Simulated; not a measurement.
Computed results, one entry a study.

### CsH (model cell, started as zinc blende): phonons and vibrational spectra

Symmetry: F-43m, No. 216, cubic system. The conventional cell has a = 7.000 Å, b = 7.000 Å, c = 7.000 Å, α = 90.00°, β = 90.00°, γ = 90.00°. Cs has 4 H at 3.03 Å nearest. Nearest to H lie 4 Cs at 3.03 Å. Farther neighbours are not listed.

```
method                                                  : DFT PBE, scalar-relativistic, plane waves, PAW
program                                                 : unnamed code
settings of one run                                     : cutoff 420 eV, 8×8×8 k-mesh, 4×4×4 q-mesh, fixed occupations
cost                                                    : 5 runs, 98 s in all on 4 threads of Intel Xeon Platinum 8375C at 2.90GHz (Ice Lake), shared host (the runs of this entry)
notes                                                   : The structure was built from a prototype and need not be the compound’s stable phase. The program’s warnings: phonon interpolation lacks quadrupole term. The program warns that the interpolation holds no quadrupole term, so branches close to Γ can be off in this crystal. Spin-orbit coupling is left out, which can matter for the heavy elements here. The starting cell was built on a prototype and not taken from a measurement, so the phase need not exist. With the macroscopic field of the longitudinal modes the top of the zone-centre spectrum lies at 661 cm⁻¹, against 455 cm⁻¹ without it. [rest of the remark cut]
space group after relaxation (within 0.01 Å)            : F-43m
volume per atom                                         : 42.9 Å³
gap on the k-mesh                                       : 2.87 eV
highest optical mode at the zone centre (no LO-TO term) : 455 cm⁻¹
top of the zone-centre spectrum with the field          : 661 cm⁻¹
lowest optical zone-centre mode                         : 455 cm⁻¹
mean high-frequency dielectric constant                 : 2.50
mean static dielectric constant                         : 5.29
largest Born charge (third of the trace)                : 1.00 e
lowest mode on the q mesh (acoustic modes at Γ apart)   : 13.9 cm⁻¹
highest frequency on the path or at a solved wavevector : 661 cm⁻¹
zero-point energy per atom                              : 50.7 meV
heat capacity at 300 K                                  : 20.2 J/(mol atoms K)
vibrational entropy at 300 K                            : 39.2 J/(mol atoms K)
Debye temperature (second moment)                       : 677 K
imaginary modes on the 4×4×4 q mesh                     : none
```

The structure is a minimum as far as tested: no mode is imaginary at the 8 irreducible wavevectors of the 4×4×4 mesh, and the softest away from the acoustic zeros lies at 14 cm⁻¹. Without the field, the optical modes at Γ form one degenerate level at 455 cm⁻¹.

[Logs are printed without paths, hosts, clocks, repeated set-up lines and the standing remarks that a program may print on its own settings, such as how far it seeks lower states.]

[Hosts, paths, dates, database ids (printed as entryN), source tags and the programs' standing remarks are cut or masked in the printed files.]
